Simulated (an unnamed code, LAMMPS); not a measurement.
# Hybrid functionals on liquid (Li,Cs,Rb)F at 1200 K (138 atoms), part 3 of 3

Wanted: a ladder of functionals for liquid (Li,Cs,Rb)F at 1200 K (138 atoms) at one geometry.

unnamed code; Kohn-Sham DFT, PBE, PAW (set soft_1), plane waves.

The cell: 24 Li, 15 Cs, 30 Rb and 69 F. The network of bonds at the start is that of the classical potential that made the cell. The ion parameters were fitted for water, not for melts. The Brillouin zone is sampled at Γ only, in a cell whose shortest periodic width is 15 Å. Spin–orbit coupling is left out.

So far. Step 6 (Functional LDA): Forces differ from the reference by 97 meV/Å r.m.s., 25 % of their size; the pressure by -2.4 GPa and the gap by -0.15 eV. Step 7 (Functional HSE06, support functions): Forces differ from the reference by 32 meV/Å r.m.s., 8.5 % of their size; the pressure by -0.51 GPa and the gap by +1.7 eV. Against plane waves with the same functional the forces differ by 0.55 meV/Å r.m.s.

## (8) Functional PBE0

PBE0 mixes in a quarter of exact exchange at all ranges.

This step: Kohn-Sham DFT, PBE0, PAW (set soft_1), plane waves (unnamed code).

File input.yaml:

```yaml
crystal:
  lattice:
    - [15.4036, 0.0, 0.0]
    - [0.0, 15.4036, 0.0]
    - [0.0, 0.0, 15.4036]
  atoms:
    [... the 138 atom lines of step 3 ...]
kpoints:
  mp_grid: { grid: [1, 1, 1] }
hamiltonian:
  xc: pbe0
  pseudopotentials: { kind: paw, paw: { folder: soft_1 } }
scf:
  occupations: { method: fixed }
output:
  forces: true
  stress: true
  populations: true
  dos:
    method: { smearing: { sigma: 0.08 } }
    de: 0.1
    projected: { site_lists: { Cs: [Cs], F: [F], Li: [Li], Rb: [Rb] } }
  eigenvalues: true
```

Started as:

```
dft run input.yaml --threads 32 --pin off --max-ram 143360MiB --backend cuda --events-out ev --progress --plain --runs-dir out
```

Numbers of over 12 decimals in the logs are rounded to 6 here.

Log:

```text
[...]
Crystal: 138 atoms, lattice volume = 3654.826 Å³
Basis set: ecut = 420 eV, 71591 PW (Γ), exchange–correlation on 216×216×216 points (8 copies of the dense FFT grid, shifted against one another)
Bands: 618, of which v1, the nominal top of the filled ones, is band 480 counted from 1 (479 counted from 0)
Symmetry: 1 space group operations
[...]
k-points: 1
[...]
SCF iter   1: F=—  HF=-244107.041553 eV  |F-HF|=—  |Δ(HF+E_count)|=         —  Δρ=1.78e-1  dr2=1.74e3  ethr=1.00e-1  ⟨swp⟩=8.0  Hψ=2461  notcnv=0
[...]
SCF iter   2: F=—  HF=-245264.524239 eV  |F-HF|=—  |Δ(HF+E_count)|=    1.16e3  Δρ=3.07e-1  dr2=2.44e4  ethr=1.00e-1  ⟨swp⟩=7.0  Hψ=2802  notcnv=0  recentre
[...]
SCF iter  14: F=-243930.877368 eV  HF=-243930.877557 eV  |F-HF|=1.88e-4  |Δ(HF+E_count)|=   2.13e-4  Δρ=1.04e-4  dr2=2.71e-4  ethr=1.35e-7  ⟨swp⟩=5.0  Hψ=1781  notcnv=0
SCF 1 stopped early in 14 iterations: F = -243930.877368 eV  dr2 = 2.71e-4
[...]
Exchange kernel: α = 0.2500, full range, Wigner–Seitz truncation, v(0) = 8131.8122 eV·Å³, q-mesh 1×1×1, nearest image of the exchange supercell L = 15.40 Å, pair-density grid 75×75×75, without the augmentation charges, whose exchange is taken in its separable form (sized by the pseudopotential files, [...]
Frozen-core exchange: fock
SCF iter   1: F=—  HF=-244054.038964 eV  |F-HF|=—  |Δ(HF+E_count)|=         —  Δρ=6.44e-3  dr2=2.07e0  ethr=2.82e-7  ⟨swp⟩=13.0  Hψ=5004  notcnv=0  reapply=1
[...]
SCF iter   2: F=—  HF=-244053.456467 eV  |F-HF|=—  |Δ(HF+E_count)|=   5.82e-1  Δρ=4.31e-3  dr2=2.81e-1  ethr=2.82e-7  ⟨swp⟩=8.0  Hψ=3324  notcnv=0
[...]
SCF iter   7: F=-244053.699581 eV  HF=-244053.699588 eV  |F-HF|=6.21e-6  |Δ(HF+E_count)|=   5.28e-5  Δρ=2.29e-5  dr2=2.41e-5  ethr=2.00e-8  ⟨swp⟩=4.0  Hψ=1661  notcnv=0
SCF 2 stopped early in 7 iterations: F = -244053.699581 eV  dr2 = 2.41e-5
[...]
hybrid outer 1: dexx = +3.610e-1 eV, tail = 4.85e-4 eV
[...]
Frozen-core exchange: fock
SCF iter   1: F=—  HF=-244053.702785 eV  |F-HF|=—  |Δ(HF+E_count)|=         —  Δρ=4.00e-5  dr2=3.32e-5  ethr=2.53e-7  ⟨swp⟩=5.0  Hψ=1633  notcnv=0
[...]
SCF iter   5: F=-244053.702784 eV  HF=-244053.702784 eV  |F-HF|=0.00e0  |Δ(HF+E_count)|=   2.12e-8  Δρ=5.90e-7  dr2=1.09e-8  ethr=1.71e-11 (applied; sched 8.13e-12)  ⟨swp⟩=4.0  Hψ=1601  notcnv=0
SCF 3 converged in 5 iterations: F = -244053.702784 eV  dr2 = 1.09e-8
[...]
Frozen-core exchange: fock
SCF iter   1: F=—  HF=-244053.702786 eV  |F-HF|=—  |Δ(HF+E_count)|=         —  Δρ=1.86e-6  dr2=3.85e-8  ethr=1.05e-10  ⟨swp⟩=12.0  Hψ=2549  notcnv=0  reapply=1
[...]
SCF iter   2: F=-244053.702786 eV  HF=-244053.702786 eV  |F-HF|=7.28e-10  |Δ(HF+E_count)|=   7.77e-9  Δρ=3.03e-7  dr2=1.55e-9  ethr=1.51e-11 (applied; sched 3.86e-12)  ⟨swp⟩=3.0  Hψ=1418  notcnv=0
SCF 4 converged in 2 iterations: F = -244053.702786 eV  dr2 = 1.55e-9
[...]
Free energy (F): -244053.702786 eV
Frozen-core exchange: fock
[...]
Internal energy: -244053.702786 eV  (E = F + TS)
E sigma→0 (E₀):  -244053.702786 eV
Fermi energy:    -0.906250 eV
[...]
Σ components = -244053.702786   (vs F -244053.702786, Δ=0.00e0)
--- Forces (eV/Å), atoms counted from 1 ---
[... 138 lines of forces left out ...]
  max |Σ_I F_I| component: 8.89e-5 eV/Å
--- Stress (GPa, compression-positive) ---
       -2.261507       0.131483       0.125683
        0.131480      -2.544030      -0.199003
        0.125687      -0.199009      -2.946322
  P = ⅓ Tr σ = -2.5840 GPa (-25.840 kbar)
--- Band table (eV) ---
[... left out ...]
--- Löwdin populations: 138 sites ---
  site symbol       q [e]
[... 138 lines, one an atom, left out ...]
  spilling = 0.005369 (of n_electrons = 960.000000)
```

Wall time 42 s (1 × NVIDIA GB200 with 32 threads of Arm Neoverse V2, shared host); peak memory 14 GiB; 9.6 min of CPU time.

That memory is the host's.

Forces differ from the reference by 33 meV/Å r.m.s., 8.5 % of their size; the pressure by -0.53 GPa and the gap by +2.5 eV.

## (9) Functional PBEsol

PBEsol restores the gradient expansion of exchange for slowly varying densities and usually gives shorter bonds in solids than PBE. Besides, the PAW files stay those made for the reference's functional, with frozen core and local potential made anew for this one.

This step: Kohn-Sham DFT, PBEsol, PAW (set soft_1), plane waves (unnamed code).

Edit input.yaml of step 8 so:

```diff
@@ -10,4 +10,4 @@
 hamiltonian:
-  xc: pbe0
-  pseudopotentials: { kind: paw, paw: { folder: soft_1 } }
+  xc: pbesol
+  pseudopotentials: { kind: paw, paw: { folder: soft_1 }, xc_functional: pbe }
 scf:
```

Log:

```text
[...]
GPU FFT provider: cuFFT
GPU libraries: cuBLAS 13.8.1, cuFFT 12.4.0, cuSOLVER 12.3.2
[...]
Crystal: 138 atoms, lattice volume = 3654.826 Å³
Basis set: ecut = 420 eV, 71591 PW (Γ), exchange–correlation on 216×216×216 points (8 copies of the dense FFT grid, shifted against one another)
Bands: 618, of which v1, the nominal top of the filled ones, is band 480 counted from 1 (479 counted from 0)
Symmetry: 1 space group operations
[...]
k-points: 1
[...]
GPU buffer pool allocated for 1259712 grid points (all kernels)
[...]
SCF iter   1: F=—  HF=-240754.858874 eV  |F-HF|=—  |Δ(HF+E_count)|=         —  Δρ=1.92e-1  dr2=1.99e3  ethr=3.10e-3  ⟨swp⟩=5.0  Hψ=2405  notcnv=0  defer=129
[...]
SCF iter  18: F=—  HF=-240553.013518 eV  |F-HF|=—  |Δ(HF+E_count)|=   1.83e-7  Δρ=2.96e-6  dr2=2.82e-7  ethr=5.14e-11  ⟨swp⟩=3.0  Hψ=872  notcnv=0  defer=136
SCF iter  19: F=-240553.013518 eV  HF=-240553.013518 eV  |F-HF|=1.77e-8  |Δ(HF+E_count)|=   1.43e-8  Δρ=1.46e-6  dr2=8.75e-8  ethr=1.04e-11  ⟨swp⟩=16.0  Hψ=4313  notcnv=0
SCF 1 converged in 19 iterations: F = -240553.013518 eV  dr2 = 8.75e-8
[...]
SCF converged after 19 iterations
Free energy (F): -240553.013518 eV
[...]
Internal energy: -240553.013518 eV  (E = F + TS)
E sigma→0 (E₀):  -240553.013518 eV
Fermi energy:    0.889199 eV
[...]
Σ components = -240553.013518   (vs F -240553.013518, Δ=0.00e0)
--- Forces (eV/Å), atoms counted from 1 ---
[... 138 lines of forces left out ...]
  max |Σ_I F_I| component: 5.08e-5 eV/Å
--- Stress (GPa, compression-positive) ---
       -2.738868       0.124878       0.117274
        0.124877      -2.927133      -0.175804
        0.117276      -0.175806      -3.345680
  P = ⅓ Tr σ = -3.0039 GPa (-30.039 kbar)
--- Band table (eV) ---
[... left out ...]
--- Löwdin populations: 138 sites ---
  site symbol       q [e]
[... 138 lines, one an atom, left out ...]
  spilling = 0.006433 (of n_electrons = 960.000000)
```

The job ended after 4.1 s (1 × NVIDIA GB200 with 32 threads; peak memory 1.7 GiB; 9.1 s of CPU time).

That memory is the host's; the program planned up to 8.1 GiB on the GPU.

Keys that differ from the reference: hamiltonian.pseudopotentials.xc_functional = "pbe" and hamiltonian.xc = "pbesol".

Forces differ from the reference by 51 meV/Å r.m.s., 13 % of their size; the pressure by -0.95 GPa and the gap by +0.040 eV.

## (10) Functional B3LYP

B3LYP mixes in a fifth of exact exchange at all ranges, with LYP correlation.

This step: Kohn-Sham DFT, B3LYP, PAW (set soft_1), plane waves (unnamed code).

Edit input.yaml of step 9 so:

```diff
@@ -10,4 +10,4 @@
 hamiltonian:
-  xc: pbesol
-  pseudopotentials: { kind: paw, paw: { folder: soft_1 }, xc_functional: pbe }
+  xc: b3lyp
+  pseudopotentials: { kind: paw, paw: { folder: soft_1 } }
 scf:
```

Log:

```text
[...]
Crystal: 138 atoms, lattice volume = 3654.826 Å³
Basis set: ecut = 420 eV, 71591 PW (Γ), exchange–correlation on 216×216×216 points (8 copies of the dense FFT grid, shifted against one another)
Bands: 618, of which v1, the nominal top of the filled ones, is band 480 counted from 1 (479 counted from 0)
Symmetry: 1 space group operations
[...]
k-points: 1
[...]
SCF iter   1: F=—  HF=-244753.395543 eV  |F-HF|=—  |Δ(HF+E_count)|=         —  Δρ=1.64e-1  dr2=1.43e3  ethr=1.00e-1  ⟨swp⟩=8.0  Hψ=2474  notcnv=0
[...]
SCF iter   2: F=—  HF=-245558.511037 eV  |F-HF|=—  |Δ(HF+E_count)|=    8.05e2  Δρ=2.77e-1  dr2=1.67e4  ethr=1.00e-1  ⟨swp⟩=6.0  Hψ=2695  notcnv=0  recentre
[...]
SCF iter  13: F=-244591.943140 eV  HF=-244591.943729 eV  |F-HF|=5.89e-4  |Δ(HF+E_count)|=   1.24e-3  Δρ=1.66e-4  dr2=8.45e-4  ethr=4.78e-7  ⟨swp⟩=4.0  Hψ=1717  notcnv=0
SCF 1 stopped early in 13 iterations: F = -244591.943140 eV  dr2 = 8.45e-4
[...]
Frozen-core exchange: fock
SCF iter   1: F=—  HF=-244726.380219 eV  |F-HF|=—  |Δ(HF+E_count)|=         —  Δρ=5.33e-3  dr2=1.40e0  ethr=8.80e-7  ⟨swp⟩=11.0  Hψ=4429  notcnv=0  reapply=1
[...]
SCF iter   2: F=—  HF=-244725.994760 eV  |F-HF|=—  |Δ(HF+E_count)|=   3.85e-1  Δρ=3.95e-3  dr2=2.32e-1  ethr=8.80e-7  ⟨swp⟩=6.0  Hψ=2798  notcnv=0
[...]
SCF iter   7: F=-244726.079274 eV  HF=-244726.079302 eV  |F-HF|=2.79e-5  |Δ(HF+E_count)|=   1.55e-3  Δρ=3.48e-5  dr2=6.31e-5  ethr=1.69e-8  ⟨swp⟩=5.0  Hψ=2183  notcnv=0
SCF 2 stopped early in 7 iterations: F = -244726.079274 eV  dr2 = 6.31e-5
[...]
hybrid outer 1: dexx = +1.659e-1 eV, tail = 2.70e-4 eV
[...]
Frozen-core exchange: fock
SCF iter   1: F=—  HF=-244726.081212 eV  |F-HF|=—  |Δ(HF+E_count)|=         —  Δρ=4.32e-5  dr2=4.87e-5  ethr=1.41e-7  ⟨swp⟩=6.0  Hψ=1625  notcnv=0
[...]
SCF iter   2: F=—  HF=-244726.081199 eV  |F-HF|=—  |Δ(HF+E_count)|=   1.35e-5  Δρ=1.09e-5  dr2=2.27e-6  ethr=4.81e-9  ⟨swp⟩=5.0  Hψ=1766  notcnv=0
[...]
SCF iter   6: F=-244726.081202 eV  HF=-244726.081202 eV  |F-HF|=1.63e-9  |Δ(HF+E_count)|=  5.24e-10  Δρ=3.68e-7  dr2=8.60e-9  ethr=7.90e-12 (applied; sched 1.00e-12)  ⟨swp⟩=3.0  Hψ=1369  notcnv=0
SCF 3 converged in 6 iterations: F = -244726.081202 eV  dr2 = 8.60e-9
[...]
Free energy (F): -244726.081202 eV
Frozen-core exchange: fock
[...]
Internal energy: -244726.081202 eV  (E = F + TS)
E sigma→0 (E₀):  -244726.081202 eV
Fermi energy:    -0.602669 eV
[...]
Σ components = -244726.081202   (vs F -244726.081202, Δ=2.91e-11)
--- Forces (eV/Å), atoms counted from 1 ---
[... 138 lines of forces left out ...]
  max |Σ_I F_I| component: 1.39e-4 eV/Å
--- Stress (GPa, compression-positive) ---
       -1.822945       0.132865       0.119356
        0.132868      -2.171448      -0.207372
        0.119352      -0.207365      -2.551864
  P = ⅓ Tr σ = -2.1821 GPa (-21.821 kbar)
--- Band table (eV) ---
[... left out ...]
--- Löwdin populations: 138 sites ---
  site symbol       q [e]
[... 138 lines, one an atom, left out ...]
  spilling = 0.005493 (of n_electrons = 960.000000)
```

The job ended after 40 s (1 × NVIDIA GB200 with 32 threads; peak memory 15 GiB; 9.5 min of CPU time).

That memory is the host's.

Forces differ from the reference by 38 meV/Å r.m.s., 10 % of their size; the pressure by -0.13 GPa and the gap by +2.0 eV.

## (11) Another setting: crystal.symmetry.detect = false

Changed here: crystal.symmetry.detect = false.

This step: Kohn-Sham DFT, PBE, PAW (set soft_1), plane waves (unnamed code).

Edit input.yaml of step 10 so:

```diff
@@ -7,2 +7,3 @@
     [... the 138 atom lines of step 3 ...]
+  symmetry: { detect: false }
 kpoints:
@@ -10,3 +11,3 @@
 hamiltonian:
-  xc: b3lyp
+  xc: pbe
   pseudopotentials: { kind: paw, paw: { folder: soft_1 } }
@@ -17,3 +18,3 @@
   stress: true
-  populations: true
+  populations: intrinsic
   dos:
```

Log:

```text
[...]
GPU FFT provider: cuFFT
GPU libraries: cuBLAS 13.8.1, cuFFT 12.4.0, cuSOLVER 12.3.2
[...]
Crystal: 138 atoms, lattice volume = 3654.826 Å³
Basis set: ecut = 420 eV, 71591 PW (Γ), exchange–correlation on 216×216×216 points (8 copies of the dense FFT grid, shifted against one another)
Bands: 618, of which v1, the nominal top of the filled ones, is band 480 counted from 1 (479 counted from 0)
Symmetry: 1 space group operations
k-points: 1
[...]
GPU buffer pool allocated for 1259712 grid points (all kernels)
[...]
SCF iter   1: F=—  HF=-244110.490793 eV  |F-HF|=—  |Δ(HF+E_count)|=         —  Δρ=1.79e-1  dr2=1.77e3  ethr=3.10e-3  ⟨swp⟩=5.0  Hψ=2396  notcnv=0  defer=131
[...]
SCF iter  19: F=-243930.845488 eV  HF=-243930.845488 eV  |F-HF|=1.78e-8  |Δ(HF+E_count)|=   1.33e-8  Δρ=1.07e-6  dr2=5.17e-8  ethr=1.04e-11  ⟨swp⟩=18.0  Hψ=3958  notcnv=0
SCF 1 converged in 19 iterations: F = -243930.845488 eV  dr2 = 5.17e-8
[...]
SCF converged after 19 iterations
Free energy (F): -243930.845488 eV
[...]
Internal energy: -243930.845488 eV  (E = F + TS)
E sigma→0 (E₀):  -243930.845488 eV
Fermi energy:    0.955070 eV
[...]
--- Forces (eV/Å), atoms counted from 1 ---
[... 138 lines of forces left out ...]
  max |Σ_I F_I| component: 4.50e-5 eV/Å
--- Stress (GPa, compression-positive) ---
       -1.716905       0.128514       0.107659
        0.128513      -2.051648      -0.202404
        0.107661      -0.202407      -2.399070
  P = ⅓ Tr σ = -2.0559 GPa (-20.559 kbar)
--- Band table (eV) ---
[... left out ...]
--- intrinsic populations: 138 sites ---
  site symbol       q [e]
[... 138 lines, one an atom, left out ...]
  spilling = -0.000000 (of n_electrons = 960.000000)
```

The job ended after 3.9 s (1 × NVIDIA GB200 with 32 threads; peak memory 1.7 GiB; 9.6 s of CPU time).

That memory is the host's; the program planned up to 8.1 GiB on the GPU.

Forces differ from the reference by 0 meV/Å r.m.s., 0 % of their size.

## (12) Cost against change

Each row is set against the plane-wave reference (Kohn-Sham DFT, PBE, PAW (set soft_1), plane waves; r.m.s. force component 0.383 eV/Å). Times are for 1 × NVIDIA GB200 with 32 threads of Arm Neoverse V2, shared host. The reference's time includes grids, which some other runs skip.

```tsv
run	Δ force, r.m.s. (meV/Å)	share of r.m.s. force (%)	Δ pressure (GPa)	Δ gap (eV)	cycles	time	host memory (GiB)
reference	-	-	-	-	19	3.5 s	1.8
functional HSE06	32.0	8.37	-0.507	1.73	30	42 s	14
functional r2SCAN (500 eV)	28.6	7.48	-0.893	0.684	16	5 s	2.4
functional LDA	96.6	25.2	-2.41	-0.148	19	3.1 s	1.7
functional HSE06, support functions	32.3	8.45	-0.513	1.73	26	30 s	3.7
functional PBE0	32.6	8.51	-0.528	2.50	28	42 s	14
functional PBEsol	51.2	13.4	-0.948	0.0403	19	4.1 s	1.7
functional B3LYP	38.5	10.1	-0.126	2.04	26	40 s	15
crystal.symmetry.detect = false	0	0	0	0	19	3.9 s	1.7
```

## (13) The reference in detail

With the settings judged, the reference run is read for its physics.

Length of the force by element:

```tsv
element	coordination	atoms	mean length of the force (eV/Å)	spread	least	most
Cs	all	15	0.555	0.346	0.109	1.27
F	all	69	0.6	0.280	0.0816	1.55
Li	all	24	0.688	0.238	0.239	1.09
Rb	all	30	0.551	0.265	0.114	1.29
```

Löwdin charges by element (they lack the spilled electrons, 0.043 e an atom on average):

```tsv
element	coordination	atoms	mean charge (e)	spread	least	most
Cs	all	15	0.930	0.0093	0.918	0.950
F	all	69	-0.776	0.01	-0.800	-0.756
Li	all	24	0.791	0.01	0.769	0.813
Rb	all	30	0.886	0.0074	0.869	0.899
```

Density of states as counts of states in windows of 1 eV (from the Fermi level), total and some projections:

```tsv
from (eV)	to (eV)	total	F p	Rb p	Cs p
-14	-11	0.0	0.0	0.0	0.0
-11	-10	9.0	0.1	8.9	0.0
-10	-9	122.9	1.1	120.6	0.3
-9	-8	48.1	0.6	47.1	0.1
-8	-7	20.8	0.3	0.1	20.2
-7	-6	67.5	2.4	0.3	63.9
-6	-5	1.7	0.1	0.0	1.6
-5	-4	0.0	0.0	0.0	0.0
-4	-3	3.0	2.9	0.0	0.0
-3	-2	102.9	97.8	0.5	0.8
-2	-1	203.2	195.2	1.0	1.4
-1	0	102.9	99.5	0.3	0.7
0	1	2.0	2.0	0.0	0.0
1	3	0.0	0.0	0.0	0.0
3	4	5.0	0.1	0.0	0.0
4	5	22.4	0.9	0.2	0.2
```

The curve was stored every 0.10 eV, coarse against its broadening of 0.08 eV, so these counts are rough.

With fixed occupations the program's Fermi level is the highest filled level; weight inside the gap is the broadening of levels at its edges.

Between -26 and -14 eV lie 228 more states.

The stored curve holds about 912 of the 960 electrons; the rest, give or take the few that broadening carries across the Fermi level, lie in deeper levels below its range.

Not all projections were asked for or kept, so they needn't add up to the total.

The levels nearest the highest filled one (over half full), pooled over k-points and spins:

```tsv
level less the highest filled one (eV)	occupation
-0.308	2
-0.283	2
-0.258	2
-0.171	2
-0.0304	2
0	2
3.31	0
3.80	0
3.98	0
4.17	0
4.25	0
4.36	0
```

Mean Löwdin charges: Cs +0.93, F -0.78, Li +0.79, Rb +0.89 e (they miss 0.62 % of the electrons, so they add up to more than the cell's charge).

## (14) Distances and neighbours

These statistics describe the geometry on which the runs were made.

Density 2.74 g/cm³, 26.48 Å³ an atom.

Pair distribution functions g(r), in bins of 0.2 Å:

```tsv
r (Å)	total	F-F	F-Rb	F-Li	F-Cs	Rb-Rb	Rb-Li
1.80	0.13	0.00	0.00	0.75	0.00	0.00	0.00
2.00	1.52	0.00	0.00	8.72	0.00	0.00	0.00
2.20	1.15	0.00	0.00	6.61	0.00	0.00	0.00
2.40	0.22	0.00	0.12	1.09	0.00	0.00	0.00
2.60	0.61	0.00	1.65	0.66	1.22	0.00	0.00
2.80	1.56	0.46	4.66	0.34	2.71	0.00	0.24
3.00	1.39	1.14	2.27	0.20	3.42	0.00	1.57
3.20	1.08	1.26	1.50	0.25	2.23	0.64	0.39
3.40	1.14	1.68	1.22	0.29	1.24	0.00	1.56
3.60	1.19	1.56	0.98	0.41	0.75	1.98	2.21
3.80	0.99	1.40	0.39	0.06	0.96	1.58	2.25
4.00	1.10	1.23	0.79	0.49	0.53	1.98	2.00
4.20	0.95	1.11	0.60	0.54	0.55	1.29	1.16
4.40	0.89	1.06	0.77	0.72	0.37	1.01	1.04
4.60	0.92	0.95	0.76	1.20	0.72	0.78	1.14
4.80	0.77	0.77	0.45	1.03	0.61	0.99	1.40
5.00	0.90	0.66	0.90	1.30	1.17	1.29	0.90
5.20	1.04	1.15	0.93	1.29	0.73	1.45	0.67
5.40	1.09	0.86	1.23	1.63	0.96	1.33	0.42
5.60	1.01	0.85	1.07	1.12	1.08	0.72	0.90
5.80	0.95	0.81	1.15	1.17	1.12	0.97	0.66
6.00	0.98	1.21	1.05	0.70	1.21	0.72	0.45
6.20	1.09	0.89	1.31	1.21	1.57	1.08	0.74
6.40	1.09	1.21	1.29	0.78	1.02	0.95	0.94
6.60	1.06	1.08	1.08	0.95	1.12	1.04	0.93
6.80	0.91	0.94	0.76	0.91	0.85	0.92	1.44
7.00	1.01	1.08	1.05	0.89	0.98	0.53	1.07
7.20	0.95	0.92	0.99	0.78	1.00	0.81	1.10
```

Bonds by pair of elements; cutoffs follow the first minimum of g(r), held within bounds set by covalent radii, and pairs that aren't listed don't count as bonded:

```tsv
pair A-B	cutoff (Å)	bonds	mean length (Å)	spread (Å)	shortest (Å)	B about A	A about B
F-Rb	3.68	157	3.03	0.308	2.41	2.27	5.23
F-Li	2.46	85	2.11	0.128	1.86	1.23	3.54
F-Cs	3.52	69	3.02	0.224	2.57	1	4.6
```

The cutoff for F-Li falls short of the minimum of g(r), so counts run low and odd coordinations can be artefacts.

How many atoms have how many bonded neighbours:

```tsv
element	mean	2	3	4	5	6	7	8
Cs	4.6	0	1	6	6	2	0	0
F	4.51	1	7	25	28	8	0	0
Li	3.54	0	11	13	0	0	0	0
Rb	5.23	0	0	7	12	9	1	1
```

First main peaks of g(r), for some of the pairs, lie near 3.5 Å (F-F), 2.8 Å (F-Rb), 2.1 Å (F-Li) and 3.0 Å (F-Cs).

The surroundings of F132, which bears the longest force, nearest first, numbered as they follow in the input and with coordinates relative to it.

```tsv
atom	x	y	z	distance (Å)	bonds	Löwdin charge (e)	Fx	Fy	Fz (eV/Å)
F132	0.00	0.00	0.00	0.00	4	-0.77	1.08	-0.01	-1.11
Li6	1.28	-0.48	-1.50	2.03	4	0.78	0.14	-0.19	-0.22
Li23	0.67	2.05	-0.46	2.21	3	0.79	-0.56	0.60	-0.36
Cs32	-1.49	0.68	1.99	2.57	5	0.93	-0.71	-0.06	0.61
Cs26	2.53	0.21	1.64	3.02	4	0.93	-0.14	-0.29	1.22
F113	2.90	0.89	-0.93	3.17	6	-0.78	-0.82	0.30	-0.50
F137	-0.39	3.12	1.00	3.30	5	-0.77	0.39	-0.42	0.19
F129	2.55	-1.93	-1.59	3.57	6	-0.77	-0.30	-0.13	0.35
F119	0.29	2.73	-2.31	3.59	2	-0.78	0.28	-0.14	0.44
F88	0.60	-0.85	-3.47	3.62	5	-0.78	0.07	0.18	0.28
Rb41	-1.92	-1.83	-2.93	3.95	5	0.87	0.37	0.27	0.12
F93	0.30	-1.24	3.76	3.97	4	-0.77	-0.05	0.63	0.19
F81	-3.60	1.96	-0.01	4.10	5	-0.78	-0.61	0.07	0.26
Rb65	1.71	-3.76	0.52	4.17	6	0.89	0.27	0.08	0.13
```

The column of bonds counts only the pairs F-Rb within 3.68 Å, F-Li within 2.46 Å, F-Cs within 3.52 Å; other neighbours, such as metal atoms beside each other in a compound, aren't counted, and periodic images can show an atom twice.

## (15) Summary of results

```
free energy per atom                             : -1767.6148 eV/atom
pressure                                         : -2.056 GPa
r.m.s. force component                           : 0.3826 eV/Å
gap (highest filled to lowest empty level) : 3.314 eV
wall time of the 9 DFT runs                      : 2.9 min
```

In order of size, the gap is 3.17 eV (LDA), 3.31 eV (PBE), 3.35 eV (PBEsol), 4.00 eV (r2SCAN), 5.05 eV (HSE06), 5.35 eV (B3LYP) and 5.82 eV (PBE0). Among the changes of functional, dispersion, potentials or spin set against this reference that can be judged, functional B3LYP moves the forces most, by 38 meV/Å r.m.s. (10 %). Left aside here: functional LDA (97 meV/Å), functional HSE06, support functions (32 meV/Å) and functional PBEsol (51 meV/Å). The gap changes by +1.73 eV with HSE06.

Between filled and empty levels lie 3.31 eV (at Γ alone); a semilocal functional tends to put such gaps too low. In a disordered cell it changes from sample to sample and from frame to frame.

What to keep in mind: The force components of 0.38 eV/Å r.m.s. reflect the temperature of the frame as well as the gap between the generating potential and DFT. The pressure of -2.1 GPa is that of one thermal frame, in which the classical model's bond lengths enter as well as the volume, without the kinetic term.

[Logs are printed without paths, hosts, clocks, repeated set-up lines and the standing remarks that a program may print on its own settings, such as how far it seeks lower states.]

[Hosts, paths, dates, database ids (printed as entryN), source tags and the programs' standing remarks are cut or masked in the printed files.]
